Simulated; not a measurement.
# Dielectric response of BaF2 (111) films

How well do thin fluorite BaF2 (111) films screen a perpendicular field?

Main program and level: unnamed code; plane-wave DFT, PBE, built-in PAW (set soft_1); PAW set soft_1, in the first sound run; inputs show where later runs differ.

## (1) Starting point

The cell holds 6 atoms: 4 F and 2 Ba. Its edges and angles: a = 4.384 Å, b = 4.384 Å, c = 23.369 Å, α = 90.0°, β = 90.0°, γ = 120.0°. It derives from BaF2 (fluorite BaF2). Vacuum lies along c.

## (2) Relaxation, 6 atoms, units 2

The structure is relaxed first, because levels and dipoles at a surface follow the positions of the outer atoms.

input.yaml

```yaml
crystal:
  lattice:
    - [4.38406204, 0.0, 0.0]
    - [-2.19203102, 3.7967091, 0.0]
    - [0.0, 0.0, 23.3693575035]
  atoms:
    - { symbol: F, position: [0.66666667, 0.33333333, 0.3851197021] }
    - { symbol: Ba, position: [0.33333333, 0.66666667, 0.4234131347] }
    - { symbol: F, position: [0.0, 0.0, 0.4617065674] }
    - { symbol: F, position: [0.33333333, 0.66666667, 0.5382934326] }
    - { symbol: Ba, position: [0.0, 0.0, 0.5765868653] }
    - { symbol: F, position: [0.66666667, 0.33333333, 0.6148802979] }
kpoints:
  mp_grid: { grid: [6, 6, 1] }
hamiltonian:
  xc: pbe
  pseudopotentials: { kind: paw, paw: { folder: soft_1 } }
scf:
  occupations: { method: fixed }
  convergence: { dr2_threshold: 1.0e-09 }
efield:
  axis: 3
  dipole_correction: true
  ramp_position: 0.97
  ramp_width: 0.06
relax:
  f_tol: 0.003
  max_steps: 100
output:
  eigenvalues: true
  write_potential: true
  write_density: true
  volumetric_format: npy
```

Command:

```sh
> dft run input.yaml --threads 4 --pin off --max-ram 8192MiB --backend cpu --events-out ev --progress --plain --runs-dir out
```

Numbers of over 12 decimals in the logs are rounded to 6 here.

The log of the run:

```text
Engine: dft, aarch64-unknown-linux-gnu
Pseudopotentials: kind: paw
Pseudopotential: F, paw, valence charge 7, recommended cutoff 420 eV (normal), soft_1/F.paw
Pseudopotential: Ba, paw, valence charge 10, recommended cutoff 420 eV (normal), soft_1/Ba.paw
Functional definition: PBE
  parameter kappa = 0.804
  parameter beta = 0.066725
  exchange = pbe_x(kappa = kappa, mu = beta*pi^2/3)
  correlation = pbe_c(beta = beta)
Crystal: 6 atoms, lattice volume = 388.983 Å³
Basis set: ecut = 420 eV, 7693 PW (Γ), exchange–correlation on 60×60×320 points (8 copies of the dense FFT grid, shifted against one another)
Bands: 30, of which v1, the nominal top of the filled ones, is band 24 counted from 1 (23 counted from 0)
Symmetry: 6 space group operations
k-points: 7 of 36 (time reversal used)
Non-local potential: F, projectors of the file, l = 0: 2, l = 1: 2, l = 2: 1
Non-local potential: Ba, projectors of the file, l = 0: 3, l = 1: 2, l = 2: 2, l = 3: 2
PAW form: soft (Blöchl's): semilocal exchange-correlation on the pseudo side does not see the compensation charge
PAW one-centre angular grid: F, 110 points (default); XC on 64 Gauss nodes
PAW one-centre angular grid: Ba, 194 points (default); XC on 64 Gauss nodes
Initial density: superposition of atomic densities (neutral atoms: chi_scale 0, normalization atom)
Initial wavefunctions: pseudopotential atomic-orbital guess
Functional: x = pbe(κ = 0.804, μ = 0.219515), c = pbe(β = 0.066725)
SCF iter   1: F=—  HF=-15148.891180 eV  |F-HF|=—  |Δ(HF+E_count)|=         —  Δρ=5.72e-2  dr2=1.39e1  ethr=3.10e-3  p=0.000 e·Å  D=1.09e-14 V/Å  ΔV_dip=-0.00 eV  dr2_dipole=3.90e-10  V_vac-E_F(+/−)=13.57/13.57 eV  ⟨swp⟩=5.4  Hψ=902  notcnv=0  defer=24
efield: sawtooth ramp at fractional position 0.9700 (set: `efield.ramp_position`, or a place that a band, a saddle search or an elastic batch's reference lends), width 0.0600; the density the first Hamiltonian is built on has a dipole p = 0.000 e·Å; the dipole correction subtracts the counter field D = 1.09e-14 V/Å, which shifts the + side's vacuum level by -0.00 eV against the − side's; the planar-averaged density in the ramp window peaks in size at 2.1e-7 e/Å³
preconditioner: auto → Resta (q_TF=auto, 1.925 Å⁻¹)  ε∞=1.7  [insulator: Δε(μ)=8.789 eV  Ē_g=13.219 eV  n_scr=56 (ndim 8)  ℏωp=11.3 eV  f_vac=0.607  ε∞_Penn≈1.7  vacuum switching on, ρ_ref=1.3e-2 e/Å³]
SCF iter   2: F=—  HF=-15145.063159 eV  |F-HF|=—  |Δ(HF+E_count)|=    3.83e0  Δρ=3.53e-2  dr2=2.14e0  ethr=3.10e-3  p=0.000 e·Å  D=9.55e-6 V/Å  ΔV_dip=-0.00 eV  dr2_dipole=1.36e-10  V_vac-E_F(+/−)=8.62/8.62 eV  ⟨swp⟩=3.7  Hψ=567  notcnv=0  defer=27  κ⁻¹=1.0e0(r=1)
SCF iter   3: F=—  HF=-15144.607713 eV  |F-HF|=—  |Δ(HF+E_count)|=   4.55e-1  Δρ=7.66e-3  dr2=3.66e-1  ethr=3.10e-3  p=0.000 e·Å  D=5.49e-6 V/Å  ΔV_dip=-0.00 eV  dr2_dipole=1.30e-10  V_vac-E_F(+/−)=8.85/8.85 eV  ⟨swp⟩=2.0  Hψ=428  notcnv=0  defer=20
density mixer auto → msr1: gapped (density of states about μ 0.00 of a free-electron gas's, 56 screened modes)
SCF iter   4: F=—  HF=-15144.586350 eV  |F-HF|=—  |Δ(HF+E_count)|=   2.14e-2  Δρ=2.68e-3  dr2=2.30e-2  ethr=7.63e-4  p=-0.000 e·Å  D=-2.01e-6 V/Å  ΔV_dip=0.00 eV  dr2_dipole=4.18e-11  V_vac-E_F(+/−)=7.36/7.36 eV  ⟨swp⟩=2.9  Hψ=388  notcnv=0  defer=27
SCF iter   5: F=—  HF=-15144.583720 eV  |F-HF|=—  |Δ(HF+E_count)|=   2.63e-3  Δρ=9.25e-4  dr2=2.22e-3  ethr=4.79e-5  p=-0.000 e·Å  D=-2.48e-7 V/Å  ΔV_dip=0.00 eV  dr2_dipole=2.55e-13  V_vac-E_F(+/−)=7.51/7.51 eV  ⟨swp⟩=3.0  Hψ=368  notcnv=0  defer=27
SCF iter   6: F=—  HF=-15144.584505 eV  |F-HF|=—  |Δ(HF+E_count)|=   7.85e-4  Δρ=4.52e-4  dr2=5.52e-4  ethr=4.62e-6  p=0.000 e·Å  D=1.20e-7 V/Å  ΔV_dip=-0.00 eV  dr2_dipole=1.28e-13  V_vac-E_F(+/−)=7.54/7.54 eV  ⟨swp⟩=3.6  Hψ=364  notcnv=0  defer=27
SCF iter   7: F=—  HF=-15144.584564 eV  |F-HF|=—  |Δ(HF+E_count)|=   5.89e-5  Δρ=6.32e-5  dr2=1.74e-5  ethr=1.15e-6  p=-0.000 e·Å  D=-1.26e-7 V/Å  ΔV_dip=0.00 eV  dr2_dipole=9.49e-15  V_vac-E_F(+/−)=7.51/7.51 eV  ⟨swp⟩=2.3  Hψ=352  notcnv=0  defer=27
SCF iter   8: F=—  HF=-15144.584567 eV  |F-HF|=—  |Δ(HF+E_count)|=   3.47e-6  Δρ=1.79e-5  dr2=1.17e-6  ethr=3.63e-8  p=-0.000 e·Å  D=-5.29e-8 V/Å  ΔV_dip=0.00 eV  dr2_dipole=1.97e-14  V_vac-E_F(+/−)=7.52/7.52 eV  ⟨swp⟩=2.0  Hψ=340  notcnv=0  defer=27
SCF iter   9: F=—  HF=-15144.584698 eV  |F-HF|=—  |Δ(HF+E_count)|=   1.31e-4  Δρ=2.27e-6  dr2=1.84e-8  ethr=2.43e-9  p=-0.000 e·Å  D=-1.14e-7 V/Å  ΔV_dip=0.00 eV  dr2_dipole=1.92e-13  V_vac-E_F(+/−)=7.52/7.52 eV  ⟨swp⟩=2.0  Hψ=294  notcnv=0  defer=22
SCF iter  10: F=—  HF=-15144.584698 eV  |F-HF|=—  |Δ(HF+E_count)|=   1.62e-8  Δρ=1.76e-6  dr2=7.64e-9  ethr=3.82e-11  p=0.000 e·Å  D=7.74e-8 V/Å  ΔV_dip=-0.00 eV  dr2_dipole=8.16e-13  V_vac-E_F(+/−)=7.52/7.52 eV  ⟨swp⟩=2.0  Hψ=354  notcnv=0  defer=22
SCF iter  11: F=-15144.584698 eV  HF=-15144.584698 eV  |F-HF|=6.91e-11  |Δ(HF+E_count)|=   1.34e-9  Δρ=1.49e-7  dr2=5.11e-11  ethr=2.08e-12  p=-0.000 e·Å  D=-7.06e-8 V/Å  ΔV_dip=0.00 eV  dr2_dipole=3.80e-14  V_vac-E_F(+/−)=7.52/7.52 eV  ⟨swp⟩=20.3  Hψ=1915  notcnv=0
SCF 1 converged in 11 iterations: F = -15144.584698 eV  dr2 = 5.11e-11
  greatest PAW one-centre occupation: 0.955 electrons in one spin orbital (limit 2), on the Ba atom at site 1 (counted from 0), in its partial waves of l = 0
relax step   1: F+E_penalty+E_count = -15144.58469804 eV  Δ(F+E_penalty+E_count) = +0.000e0 eV  max|allowed force component| = 2.324e-1 eV/Å  Δτ_max = 0.0000 Å  (11 SCF iters, accepted)
Initial density: handed on by an earlier stage of this run
Initial wavefunctions: those handed on with the density
iter 1 solved again at ethr=1.10e-3 eV; its pass at ethr=3.10e-3 eV (dr2=5.29e-1 eV) is discarded
SCF iter   1: F=—  HF=-15144.585376 eV  |F-HF|=—  |Δ(HF+E_count)|=         —  Δρ=6.43e-3  dr2=5.27e-1  ethr=1.10e-3  p=-0.000 e·Å  D=-7.06e-8 V/Å  ΔV_dip=0.00 eV  dr2_dipole=5.23e-13  V_vac-E_F(+/−)=7.57/7.57 eV  ⟨swp⟩=1.0  Hψ=836  notcnv=0  defer=23
efield: sawtooth ramp at fractional position 0.9700 (set: `efield.ramp_position`, or a place that a band, a saddle search or an elastic batch's reference lends), width 0.0600; the density the first Hamiltonian is built on has a dipole p = -0.000 e·Å; the dipole correction subtracts the counter field D = -7.06e-8 V/Å, which shifts the + side's vacuum level by +0.00 eV against the − side's; the planar-averaged density in the ramp window peaks in size at 2.0e-7 e/Å³
[...]
SCF iter   6: F=—  HF=-15144.601751 eV  |F-HF|=—  |Δ(HF+E_count)|=   2.13e-5  Δρ=3.15e-5  dr2=1.53e-6  ethr=1.13e-7  p=-0.000 e·Å  D=-2.96e-8 V/Å  ΔV_dip=0.00 eV  dr2_dipole=3.23e-14  V_vac-E_F(+/−)=7.27/7.27 eV  ⟨swp⟩=2.4  Hψ=315  notcnv=0  defer=27  κ⁻¹=1.2e-5(r=5)
SCF iter   7: F=—  HF=-15144.601888 eV  |F-HF|=—  |Δ(HF+E_count)|=   1.38e-4  Δρ=1.20e-5  dr2=3.25e-7  ethr=3.18e-9  p=-0.000 e·Å  D=-9.42e-8 V/Å  ΔV_dip=0.00 eV  dr2_dipole=3.04e-14  V_vac-E_F(+/−)=7.27/7.27 eV  ⟨swp⟩=2.3  Hψ=329  notcnv=0  defer=23  κ⁻¹=8.3e-6(r=6)
SCF iter   8: F=—  HF=-15144.601889 eV  |F-HF|=—  |Δ(HF+E_count)|=   1.13e-7  Δρ=2.96e-6  dr2=2.36e-8  ethr=6.78e-10  p=-0.000 e·Å  D=-6.19e-8 V/Å  ΔV_dip=0.00 eV  dr2_dipole=2.04e-19  V_vac-E_F(+/−)=7.27/7.27 eV  ⟨swp⟩=2.0  Hψ=286  notcnv=0  defer=23  κ⁻¹=6.1e-8(r=7)
SCF iter   9: F=—  HF=-15144.601889 eV  |F-HF|=—  |Δ(HF+E_count)|=   1.00e-8  Δρ=1.36e-6  dr2=4.27e-9  ethr=4.91e-11  p=-0.000 e·Å  D=-6.50e-8 V/Å  ΔV_dip=0.00 eV  dr2_dipole=3.98e-15  V_vac-E_F(+/−)=7.27/7.27 eV  ⟨swp⟩=2.0  Hψ=342  notcnv=0  defer=23  κ⁻¹=1.3e-8(r=8)
SCF iter  10: F=-15144.601889 eV  HF=-15144.601889 eV  |F-HF|=9.64e-11  |Δ(HF+E_count)|=  1.71e-10  Δρ=1.20e-7  dr2=1.96e-11  ethr=2.08e-12  p=-0.000 e·Å  D=-3.76e-8 V/Å  ΔV_dip=0.00 eV  dr2_dipole=4.01e-14  V_vac-E_F(+/−)=7.27/7.27 eV  ⟨swp⟩=15.9  Hψ=1493  notcnv=0
SCF 3 converged in 10 iterations: F = -15144.601889 eV  dr2 = 1.96e-11
relax step   3: F+E_penalty+E_count = -15144.60188855 eV  Δ(F+E_penalty+E_count) = -1.719e-2 eV  max|allowed force component| = 5.817e-2 eV/Å  Δτ_max = 0.0613 Å  (10 SCF iters, accepted)
[...]
relax step   4: F+E_penalty+E_count = -15144.60284239 eV  Δ(F+E_penalty+E_count) = -9.538e-4 eV  max|allowed force component| = 1.858e-2 eV/Å  Δτ_max = 0.0085 Å  (6 SCF iters, accepted)
SCF iter   1: F=—  HF=-15144.602867 eV  |F-HF|=—  |Δ(HF+E_count)|=         —  Δρ=1.45e-4  dr2=1.32e-4  ethr=3.12e-6  p=-0.000 e·Å  D=-4.78e-8 V/Å  ΔV_dip=0.00 eV  dr2_dipole=7.69e-15  V_vac-E_F(+/−)=7.30/7.30 eV  ⟨swp⟩=3.0  Hψ=432  notcnv=0  defer=27
efield: sawtooth ramp at fractional position 0.9700 (set: `efield.ramp_position`, or a place that a band, a saddle search or an elastic batch's reference lends), width 0.0600; the density the first Hamiltonian is built on has a dipole p = -0.000 e·Å; the dipole correction subtracts the counter field D = -4.78e-8 V/Å, which shifts the + side's vacuum level by +0.00 eV against the − side's; the planar-averaged density in the ramp window peaks in size at 2.3e-7 e/Å³
preconditioner: auto → Resta (q_TF=auto, 1.925 Å⁻¹)  ε∞=1.8  [insulator: Δε(μ)=6.150 eV  Ē_g=14.083 eV  n_scr=56 (ndim 8)  ℏωp=12.5 eV  f_vac=0.678  ε∞_Penn≈1.8  vacuum switching on, ρ_ref=1.4e-2 e/Å³]
SCF iter   2: F=—  HF=-15144.602821 eV  |F-HF|=—  |Δ(HF+E_count)|=   4.61e-5  Δρ=6.14e-5  dr2=2.37e-5  ethr=2.75e-7  p=-0.000 e·Å  D=-1.95e-8 V/Å  ΔV_dip=0.00 eV  dr2_dipole=3.28e-14  V_vac-E_F(+/−)=7.30/7.30 eV  ⟨swp⟩=2.0  Hψ=319  notcnv=0  defer=27  κ⁻¹=1.0e0(r=1)
density mixer auto → broyden: gapped, where msr1 would fit the directions that read negative (density of states about μ 0.00 of a free-electron gas's, 56 screened modes)
SCF iter   3: F=—  HF=-15144.602817 eV  |F-HF|=—  |Δ(HF+E_count)|=   3.56e-6  Δρ=2.09e-5  dr2=9.84e-7  ethr=4.93e-8  p=0.000 e·Å  D=6.69e-8 V/Å  ΔV_dip=-0.00 eV  dr2_dipole=1.81e-14  V_vac-E_F(+/−)=7.31/7.31 eV  ⟨swp⟩=2.1  Hψ=335  notcnv=0  defer=10  κ⁻¹=3.6e-2(r=2)
SCF iter   4: F=—  HF=-15144.602948 eV  |F-HF|=—  |Δ(HF+E_count)|=   1.30e-4  Δρ=9.71e-6  dr2=2.03e-7  ethr=2.05e-9  p=0.000 e·Å  D=2.60e-8 V/Å  ΔV_dip=-0.00 eV  dr2_dipole=1.28e-14  V_vac-E_F(+/−)=7.31/7.31 eV  ⟨swp⟩=2.0  Hψ=309  notcnv=0  defer=8  κ⁻¹=1.0e-2(r=3)
SCF iter   5: F=—  HF=-15144.602948 eV  |F-HF|=—  |Δ(HF+E_count)|=   1.87e-8  Δρ=2.55e-6  dr2=1.63e-8  ethr=4.23e-10  p=-0.000 e·Å  D=-1.55e-8 V/Å  ΔV_dip=0.00 eV  dr2_dipole=2.05e-15  V_vac-E_F(+/−)=7.31/7.31 eV  ⟨swp⟩=2.4  Hψ=328  notcnv=0  defer=8  κ⁻¹=7.2e-4(r=4)
SCF iter   6: F=-15144.602948 eV  HF=-15144.602948 eV  |F-HF|=5.78e-10  |Δ(HF+E_count)|=   7.63e-9  Δρ=6.95e-7  dr2=5.98e-10  ethr=2.08e-12  p=-0.000 e·Å  D=-2.81e-9 V/Å  ΔV_dip=0.00 eV  dr2_dipole=5.92e-14  V_vac-E_F(+/−)=7.31/7.31 eV  ⟨swp⟩=10.9  Hψ=1452  notcnv=0
SCF 5 converged in 6 iterations: F = -15144.602948 eV  dr2 = 5.98e-10
relax step   5: F+E_penalty+E_count = -15144.60294763 eV  Δ(F+E_penalty+E_count) = -1.052e-4 eV  max|allowed force component| = 3.573e-4 eV/Å  Δτ_max = 0.0043 Å  (6 SCF iters, accepted)
WARN: The output density's exchange-correlation potential varies sharply where the density is thin. Do not read a vacuum level from v_tot or v_xc, or from such a field of the output density. On a cell that repeats whose density bears no net charge and no dipole along the vacuum's axis use v_es (v_loc + v_h of the components); under efield.dipole_correction with no amplitude use v_es + v_field, which holds any externa [...]
SCF converged after 6 iterations
Stability not checked: this state was not tested for a lower state beside it, because the mixer in use, unlike msr1, does not test its closes by its own steps (another_mixer; see scf.mixing.algorithm and scf.lower_state_search)
Free energy (F): -15144.602948 eV
Harris-Foulkes:  -15144.602948 eV  (|F-HF|=5.78e-10)
Internal energy: -15144.602948 eV  (E = F + TS)
E sigma→0 (E₀):  -15144.602948 eV
Fermi energy:    -4.047951 eV
Dipole field:    D = 0.000000 V/Å  (p = 0.000000 e·Å, saw-weighted, corrected)
Work function:   Φ+ = 7.3083 eV   Φ− = 7.3083 eV
Levels:          The Fermi level and band energies are counted from a zero that moves with the ramp; work functions are not
--- Per-component energies (eV) ---
  E_band       = -552.141040
  E_kinetic    = 1110.186492
  E_local      = -27995.612970  (includes V_loc(G=0)·N_el)
  E_nonlocal   = 534.135537
  E_hartree    = 13414.042203
  E_xc         = -707.408660
  E_vxc        = -654.843619  (∫ρ·V_xc dr)
  E_paw        = -11209.502044  (= ΣΔE_a)
  E_vpaw       = -374.094287  (= ΣTr[D̂ρ^β])
  E_aug_tail   = 0.002782  (compensation charges beyond the density's cutoff)
  E_efield     = 0.000000  (sawtooth field / dipole correction)
  E_vefield    = 0.000000  (∫n·V_field dr)
  E_ewald      = 9709.553712
  E_smearing   = -0.000000  (= −TS)
  E_closure    = -0.000000  (closes the sum)
  Σ components = -15144.602948   (vs F -15144.602948, Δ=0.00e0)
--- Forces (eV/Å), atoms counted from 1 ---
  atom   1  F      0.00000000     0.00000000     0.00035733
  atom   2  Ba    -0.00000000    -0.00000000    -0.00034860
  atom   3  F     -0.00000000    -0.00000000     0.00006647
  atom   4  F      0.00000000     0.00000000    -0.00006645
  atom   5  Ba     0.00000000     0.00000000     0.00034843
  atom   6  F     -0.00000000    -0.00000000    -0.00035694
  max |Σ_I F_I| component: 2.40e-7 eV/Å
--- Band table (eV; the first three rows and the last of 7) ---
  k-point 0: bands = [... 20 lower, -4.1475, -4.1475, -4.1276, -4.1276, 2.0982, 2.4271, 3.3344, 3.9840, ... 2 higher]
  k-point 1: bands = [... 20 lower, -4.2016, -4.1420, -4.1026, -4.0781, 2.4540, 2.6873, 3.6420, 3.9832, ... 2 higher]
  k-point 2: bands = [... 20 lower, -4.2334, -4.1374, -4.1323, -4.0804, 3.2184, 3.2930, 3.6572, 4.3329, ... 2 higher]
  k-point 6: bands = [... 20 lower, -4.2299, -4.1673, -4.1673, -4.1640, 3.6870, 3.8708, 3.8708, 4.4414, ... 2 higher]
--- Relaxed structure (5 steps of the walk, 4 accepted, 0 SCFs on fresh bases) ---
  F+E_penalty+E_count = -15144.60294763 eV   max|allowed force component| = 3.573e-4 eV/Å
  atoms:
    - { symbol: F, position: [0.666667, 0.333333, 0.387504] }
    - { symbol: Ba, position: [0.333333, 0.666667, 0.423248] }
    - { symbol: F, position: [0, 0, 0.463872] }
    - { symbol: F, position: [0.333333, 0.666667, 0.536128] }
    - { symbol: Ba, position: [0, 0, 0.576752] }
    - { symbol: F, position: [0.666667, 0.333333, 0.612496] }
```

It took 12 s on 4 threads of Arm Neoverse V1, shared host; peak memory 0.66 GiB.

Step by step:

```tsv
step	energy less that of the first step (eV)	largest force component (eV/Å)
1	0.0000	0.2324
2	0.2075	1.2474
3	-0.0172	0.0582
4	-0.0181	0.0186
5	-0.0182	0.0004
```

Relaxation step 2 was tried and not accepted.

The run keeps the 6 symmetry operations that it works with, so distortions that break them were not tested.

The atoms that moved most (Å):

```tsv
atom	dx	dy	dz	length
F1	0.000	0.000	0.056	0.056
F6	0.000	0.000	-0.056	0.056
F4	0.000	0.000	-0.051	0.051
F3	0.000	0.000	0.051	0.051
```

The relaxed structure:

```xyz
6
Lattice="4.3841 0.0000 0.0000 -2.1920 3.7967 0.0000 0.0000 0.0000 23.3694" Properties=species:S:1:pos:R:3
F     2.1920    1.2656    9.0557
Ba    0.0000    2.5311    9.8910
F     0.0000    0.0000   10.8404
F     0.0000    2.5311   12.5290
Ba    0.0000    0.0000   13.4783
F     2.1920    1.2656   14.3136
```

Numbers from this step:

```
gap on the k-mesh             : 6.146 eV
dipole along the normal       : 4.98e-7 e·Å
ionisation energy, upper face : 7.308 eV
electron affinity, upper face : 1.162 eV
```

Running mean over 3.58 Å of the planar mean; the ramp of the sawtooth is left out. Electron's electrostatic potential energy less the highest filled level against z:

```tsv
z (Å)	electron's electrostatic potential energy less the highest filled level (eV)
3.0	7.31
3.5	7.31
4.0	7.31
4.5	7.31
5.0	7.31
5.5	7.31
6.0	7.29
6.5	7.23
7.0	6.83
7.5	5.66
8.0	4.02
8.5	2.36
9.0	1.01
9.5	0.255
10.0	0.119
10.5	0.0549
11.0	0.0581
11.5	0.153
12.0	0.133
12.5	0.0440
13.0	0.0734
13.5	0.127
14.0	0.385
14.5	1.31
15.0	2.78
15.5	4.46
16.0	6.04
16.5	7.00
17.0	7.26
17.5	7.30
18.0	7.31
18.5	7.31
19.0	7.31
19.5	7.31
20.0	7.31
```

The relaxation took 5 steps and lowered the energy by 0.018 eV; the largest force on the free atoms ends at 3.6e-4 eV/Å.

The gap is 6.15 eV, with the valence edge 7.31 eV and the conduction edge 1.16 eV under the upper vacuum level.

## (3) Single point, 6 atoms, units 2, field 0.05 V/Å

A sawtooth potential applies the field, turning back in the middle of the vacuum. With the dipole correction the typed value is the field outside the slab. The induced dipole is small, so the SCF threshold is tight.

input.yaml

```yaml
crystal:
  lattice:
    - [4.3840620409, 0.0, 0.0]
    - [-2.1920310205, 3.7967090992, 0.0]
    - [0.0, 0.0, 23.3693575035]
  atoms:
    - { symbol: F, position: [0.6666666667, 0.3333333333, 0.387504197] }
    - { symbol: Ba, position: [0.3333333333, 0.6666666667, 0.4232476283] }
    - { symbol: F, position: [0.0, 0.0, 0.4638723125] }
    - { symbol: F, position: [0.3333333333, 0.6666666667, 0.5361276816] }
    - { symbol: Ba, position: [0.0, 0.0, 0.5767523772] }
    - { symbol: F, position: [0.6666666667, 0.3333333333, 0.6124958034] }
kpoints:
  mp_grid: { grid: [6, 6, 1] }
hamiltonian:
  xc: pbe
  pseudopotentials: { kind: paw, paw: { folder: soft_1 } }
scf:
  occupations: { method: fixed }
  convergence: { dr2_threshold: 1.0e-10 }
efield:
  axis: 3
  dipole_correction: true
  ramp_position: 0.97
  ramp_width: 0.06
  amplitude: 0.05
output:
  write_potential: true
  write_density: true
  volumetric_format: npy
```

The log of the run:

```text
[...]
Crystal: 6 atoms, lattice volume = 388.983 Å³
Basis set: ecut = 420 eV, 7693 PW (Γ)
Bands: 30, of which v1, the nominal top of the filled ones, is band 24 counted from 1 (23 counted from 0)
Symmetry: 6 space group operations
k-points: 7 of 36 (time reversal used)
[...]
SCF iter   1: F=—  HF=-15148.980855 eV  |F-HF|=—  |Δ(HF+E_count)|=         —  Δρ=5.72e-2  dr2=1.40e1  ethr=3.10e-3  p=0.035 e·Å  D=1.62e-2 V/Å  ΔV_dip=-0.38 eV  dr2_dipole=2.40e-4  V_vac-E_F(+/−)=13.97/13.28 eV  ⟨swp⟩=5.4  Hψ=902  notcnv=0  defer=23
[...]
SCF iter  12: F=-15144.603406 eV  HF=-15144.603406 eV  |F-HF|=3.27e-11  |Δ(HF+E_count)|=  2.15e-10  Δρ=1.51e-7  dr2=2.97e-11  ethr=1.00e-12  p=0.019 e·Å  D=9.06e-3 V/Å  ΔV_dip=-0.21 eV  dr2_dipole=1.24e-16  V_vac-E_F(+/−)=7.70/6.85 eV  ⟨swp⟩=17.3  Hψ=1004  notcnv=0
SCF 1 converged in 12 iterations: F = -15144.603406 eV  dr2 = 2.97e-11
[...]
SCF converged after 12 iterations
[...]
Free energy (F): -15144.603406 eV
[...]
Internal energy: -15144.603406 eV  (E = F + TS)
E sigma→0 (E₀):  -15144.603406 eV
Fermi energy:    -4.029376 eV
Dipole field:    D = 0.009063 V/Å  (p = 0.019482 e·Å, saw-weighted, corrected)
Work function:   not extracted (applied field tilts the vacuum); planar V_es + V_field profile in the machine report
[...]
--- Band table (eV; the first three rows and the last of 7) ---
  k-point 0: bands = [... 20 lower, -4.1792, -4.1792, -4.0957, -4.0957, 2.0612, 2.4549, 3.2200, 3.9539, ... 2 higher]
  k-point 1: bands = [... 20 lower, -4.2163, -4.1528, -4.0875, -4.0604, 2.4029, 2.7309, 3.5234, 3.9672, ... 2 higher]
  k-point 2: bands = [... 20 lower, -4.2491, -4.1498, -4.1158, -4.0584, 3.1444, 3.3574, 3.6576, 4.3006, ... 2 higher]
  k-point 6: bands = [... 20 lower, -4.2521, -4.1711, -4.1383, -4.1312, 3.6864, 3.8104, 3.9274, 4.3708, ... 2 higher]
```

The job ended after 3.3 s (4 threads; peak memory 0.59 GiB; 12 s of CPU time).

In the SCF lines HF is the Harris–Foulkes energy and dr2 the Hartree energy of the density residual, in eV; the loop may stop once dr2 is under the threshold and the program's other checks hold. Hψ counts applications of the Hamiltonian.

This step gave:

| Property | Result |
| --- | --- |
| gap on the k-mesh | 6.091 eV |
| dipole along the normal | 0.01948 e·Å |

The dipole is 0.0195 e·Å, and the gap on the mesh 6.091 eV.

(Part 1 of 4 ends here.)

[Logs are printed without paths, hosts, clocks, repeated set-up lines and the standing remarks that a program may print on its own settings, such as how far it seeks lower states.]

[Hosts, paths, dates, database ids (printed as entryN), source tags and the programs' standing remarks are cut or masked in the printed files.]

[Maps of the electrostatic potential energy from the program leave out the sawtooth potential of an applied field or a dipole correction, so their vacuum need not be flat; planar profiles and work functions include it.]
